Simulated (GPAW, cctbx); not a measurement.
## Bonding in Li2RuS2 as X-rays see it

Question: by how much does bonding change the X-ray structure factors of Li2RuS2, how firmly does DFT give the change, and what does a routine refinement make of it?

The start was made by putting kin elements into a known structure type; the compound need not exist, or be stable, in this form. All numbers below are calculated.

### 1. Find the equilibrium geometry

The density hangs on the geometry, so cell and atoms are relaxed first, with the symmetry held. The cutoff is set higher than for the density because stress converges slowly with plane waves.

Settings: GPAW 26.7.0, PBE, 670 eV, 4×4×3 k-points (along the axes of the calculation cell), Fermi–Dirac width 0.05 eV, BFGS to 0.03 eV/Å.

```text
cell
1.0
     3.898000000    0.000000000    0.000000000
    -1.949000000    3.375767024    0.000000000
     0.000000000    0.000000000    6.220000000
Ru S Li
1 2 2
Direct
0.333333333 0.666666667 0.619400000
0.333333333 0.666666667 0.247300000
0.000000000 0.000000000 0.752400000
0.666666667 0.333333333 0.032900000
0.000000000 0.000000000 0.346300000
```

```console
$ OMP_NUM_THREADS=1 mpirun -n 4 gpaw python run.py > gpaw.log
```

```text
BFGS:    0      -24.855143        1.738420
BFGS:    1      -24.923204        1.258371
BFGS:    2      -25.022646        0.383653
BFGS:    3      -25.027846        0.354638
...
BFGS:   18      -25.093224        0.078127
BFGS:   19      -25.093863        0.040872
BFGS:   20      -25.094052        0.023698
cell  3.7420 3.7420 6.4597  90.00 90.00 120.00
volume 78.333 A^3, largest force 0.023 eV/A, largest stress 0.14 GPa
```

After 20 steps the volume has changed by -4.3 % and the energy by -0.239 eV; the largest stress left is 0.14 GPa. It took 71 s on 4 cores of Arm Neoverse V2 (shared host), peak memory 0.97 GiB.

Relaxed structure: P3m1 (no. 156), a = 3.7420 Å, b = 3.7420 Å, c = 6.4597 Å, α = 90.00°, β = 90.00°, γ = 120.00°.

| atom | mult. | x | y | z |
| --- | --- | --- | --- | --- |
| Ru1 | 1 | 1/3 | 2/3 | 0.6246 |
| S1 | 1 | 1/3 | 2/3 | 0.2410 |
| S2 | 1 | 0 | 0 | 0.7401 |
| Li1 | 1 | 2/3 | 1/3 | 0.0447 |
| Li2 | 1 | 0 | 0 | 0.3481 |

### 2. Density and charge transfer

X-rays see the whole electron density, so the PAW density is rebuilt with its core regions. Subtracting spherical free atoms from the same code cancels the cores and leaves the deformation density Δρ, the part due to bonding.

Settings: PBE, 550 eV, 6×6×3 k-points (along the axes of the calculation cell), Fermi–Dirac width 0.05 eV; primitive cell of 5 atoms.

```console
$ OMP_NUM_THREADS=1 mpirun -n 4 gpaw python run.py > gpaw.log
```

```text
|iter:   1|       0s |  -26.818357 | +0.37 |       |
|iter:   2|       1s |  -26.162958 | -1.41 | -1.05 |
|iter:   3|       1s |  -25.027589 | -0.99 | -1.12 |
...
|iter:   9|       4s |  -25.001208c| -6.29 | -3.61 |
|iter:  10|       4s |  -25.001207c| -7.33 | -4.11c|
|iter:  11|       5s |  -25.001207c| -7.93c| -4.88c|
```

```text
grid (42, 42, 70)  electrons 82.000  moved by bonding 0.884 e
deformation density beyond 0.5 A of the nuclei: max 0.306, min -0.462 e/A^3
atom        x       y       z   Voronoi charge  moment
Ru1    0.3333  0.6667  0.6246      0.209       0.00
S 2    0.3333  0.6667  0.2410     -0.292       0.00
S 3    0.0000  0.0000  0.7401     -0.124       0.00
Li4    0.6667  0.3333  0.0447      0.176       0.00
Li5    0.0000  0.0000  0.3481      0.031       0.00
mean inner potential of superposed free atoms 16.225 V
total magnetic moment 0.000 muB
```

Deformation density in a plane through the shortest contact of the S atom at the origin, in 0.01 e/Å³ (clipped at ±99); x from -1.6 to 3.9 Å, y from 2.4 down to -2.4 Å:

```text
  2   0   .   .  -1  -1  -2  -2  -2  -2  -1  -2  -5  -3  24   .
  2   .   .   .  -1  -2  -2  -2  -2  -2  -2  -2  -4  -6 -18 -12
  1  -1   0   1   1   0  -1  -2  -2  -2  -2  -1   0   0   2  -7
  0   0   2   4   4   3   1   0  -1  -2  -2   0   1   2   0  -4
  0   1   5   7   5   2   2   2   0  -1  -1  -1   0   1   0  -1
  0   3   6   5   .  -6   0   4   3   0  -1   .  -1  -1  -1  -1
  1   4   7   1   .   .   2   7   4   1   .   .  -1  -2  -2  -2
  1   4   6   4   .  -1   6   6   3   0  -1   .   0  -1  -1  -2
 -1   1   4   5   6   7   6   4   1  -1   0   2   3   3   1   0
 -2  -1   1   2   4   5   3   1   0   0   2   6   7   4   2   2
 -2  -2  -1   0   1   1   0  -1  -1   1   4   7   3  -3  -2   3
 -2  -2  -2  -2  -1  -1  -1  -1   0   2   6   6   .   .   .   5
 -2  -2  -2  -2  -1   0  -1  -1   0   2   6   6   .   .   1   7
```

Atoms in or within 0.15 Å of the plane: S (3.1, -2.1), S (0.0, 0.0), Li (2.3, 0.0), Li (-0.8, 2.1) Å. Dots mark points within about 0.45 Å of a nucleus; large values next to them are atomic features.

S gains most (-0.21 e) and Ru loses most (+0.21 e), in averages over each element's sites; S is the most electronegative element, but the order of the others doesn't follow electronegativity. Such charges fall far short of formal ones, since overlapping free atoms already put density on their neighbours. Along the shortest contact from the S atom at the map's origin, S–Li at 2.27 Å, Δρ is +0.06 e/Å³ at the midpoint and highest, +0.07, 0.98 Å from S (points within 0.5 Å of a nucleus left out): a modest build-up. At the midpoints of other shortest contacts it is +0.11 (Ru–S, 2.29 Å), +0.02 (Ru–Li, 2.80 Å) and 0.00 (Li–Li, 2.92 Å) e/Å³. Point values carry grid noise of about 0.01 e/Å³. The run needed 11 iterations, 8.6 s.

### 3. From the density to structure factors

The Fourier components of Δρ, added to those of the free atoms, give the static X-ray structure factors; the Mott–Bethe relation turns them into the Fourier components V of the potential that fast electrons feel.

```text
static structure factors of the conventional cell: F in electrons, V (Mott-Bethe) in volts
   h  k  l      d  |F| table  |F| free   |F| DFT   change   |V| free  |V| DFT  change %
   0  0  1  6.4597    39.457    39.468    39.301   -0.167     3.690    4.050      9.7
   1  0  0  3.2407    43.410    43.377    43.478    0.101     4.688    4.614     -1.6
   0  0  2  3.2298    46.280    46.257    46.485    0.228     5.699    5.518     -3.2
   1  0  1  2.8966    35.227    35.194    35.131   -0.062     4.106    4.086     -0.5
   1  0 -1  2.8966    19.961    19.874    19.714   -0.160     1.285    1.363      6.1
   1  0  2  2.2877    46.281    46.248    46.135   -0.113     5.193    5.224      0.6
   1  0 -2  2.2877    24.490    24.439    24.335   -0.104     1.520    1.548      1.9
   0  0  3  2.1532    34.281    34.240    34.090   -0.150     3.161    3.202      1.3
   1  1  0  1.8710    53.824    53.827    53.533   -0.295     5.771    5.831      1.0
   1  1  1  1.7971    29.334    29.331    29.284   -0.047     2.199    2.208      0.4
   1  0  3  1.7934    46.125    46.142    45.971   -0.171     4.534    4.566      0.7
   1  0 -3  1.7934    36.340    36.346    36.232   -0.113     3.472    3.495      0.7
   2  0  0  1.6203    33.339    33.362    33.085   -0.277     2.711    2.756      1.7
   1  1  2  1.6190    35.207    35.232    35.068   -0.164     3.134    3.162      0.9
```

The largest X-ray change is -0.29 e on 110, 0.5 % of |F|. For electrons V goes as (Z − F)/g², so a change of F counts against Z − F, which is small at low angle and wherever the atoms' terms cancel: |V| of 001 moves by +9.7 % (3.69 to 4.05 V) against -0.4 % in |F|. The last three rows still change by up to 0.28 e; the table stops while the angles are still low. The tabulated Hartree–Fock atoms differ from the free DFT atoms by up to 0.09 e, so the choice of reference atom matters too.

### 4. Convergence

Cutoff and k-mesh: one is changed at a time, to find what the result needs.

```
         run  ΔF 110 (e)  ΔF 002 (e)  ΔF 103 (e)  q(S) (e)  moved (e)   time
550 eV 6×6×3      -0.295      +0.228      -0.171    -0.208      0.884  8.6 s
250 eV 6×6×3      -0.302      +0.216      -0.177    -0.207      0.899  4.5 s
350 eV 6×6×3      -0.297      +0.226      -0.174    -0.209      0.891  5.8 s
750 eV 6×6×3      -0.295      +0.228      -0.171    -0.209      0.882   11 s
550 eV 2×2×1      -0.321      +0.255      -0.125    -0.203      0.912  4.4 s
550 eV 4×4×2      -0.282      +0.225      -0.184    -0.210      0.894  6.2 s
```

Within 0.01 e of the base on all three: 350 eV 6×6×3 and 750 eV 6×6×3. The largest error, 0.046 e, comes with 550 eV 2×2×1. Times are from shared hosts.

### 5. Refining ordinary atoms against data with bonding

Routine crystallography fits spherical atoms. To see the bias, intensities are simulated from tabulated atoms plus the DFT change ΔF, so that bonding alone can misfit (3598 reflections of the full sphere, merged to the counts below, to 0.45 Å, 1 % proportional noise plus counting noise, assumed isotropic U as listed, Δρ smeared by the mean U) and refined with cctbx over different ranges.

| range | data | R1 | GooF | U Ru1 (true 0.0034) | U S1 (true 0.0048) | U S2 (true 0.0048) | U Li1 (true 0.0068) | largest shift (Å) | Δρ max, min (e/Å³) |
| --- | --- | --- | --- | --- | --- | --- | --- | --- | --- |
| all data | 772 | 0.0041 | 1.06 | 0.0034 | 0.0048 | 0.0048 | 0.0071 | 0.0005 | 0.24, -0.31 |
| low resolution, d > 0.84 | 140 | 0.0041 | 1.33 | 0.0032 | 0.0049 | 0.0046 | 0.0068 | 0.0051 | 0.09, -0.15 |
| high order, d < 0.75 | 582 | 0.0040 | 0.97 | 0.0034 | 0.0048 | 0.0048 | 0.0072 | 0.0030 | 0.25, -0.15 |
| occupancies free, d > 0.7 | 240 | 0.0039 | 1.22 | 0.0033 | 0.0047 | 0.0048 | 0.0070 | 0.0035 | 0.14, -0.19 |

With all data GooF is 1.06, diluted by the many high-angle data; the misfit shows at low resolution; the top residual peak lies 0.56 Å from Ru and 2.05 Å from S. No U is off by more than 3 s.u. at low resolution. With Ru1 held at 1 and the scale free, the other occupancies refine to S1 0.999(0.003), S2 1.000(0.003), Li1 1.000(0.020) and Li2 1.000(0.024), within three s.u. of full.

### 6. Answer

Bonding moves 0.88 e in the primitive cell of Li2RuS2 and changes the structure factors of the conventional cell in the table above by at most 0.29 e (110, 0.5 %), and among reflections above 2 % of the strongest by up to 0.8 % (200). The shortest bond, S–Li, has Δρ = +0.06 e/Å³ at its midpoint. Within 0.01 e of the base on all three: 350 eV 6×6×3 and 750 eV 6×6×3. The largest error, 0.046 e, comes with 550 eV 2×2×1. With all data GooF is 1.06, diluted by the many high-angle data. Limits: static density, frozen cores, no spin–orbit coupling.

[Outputs are excerpts: Python notices, other lines and further rows are left out; steps that failed or that the build refused (PBEsol, TPSS) are not shown.]

[Logs are printed without paths, hosts, clocks, repeated set-up lines and the standing remarks that a program may print on its own settings, such as how far it seeks lower states.]
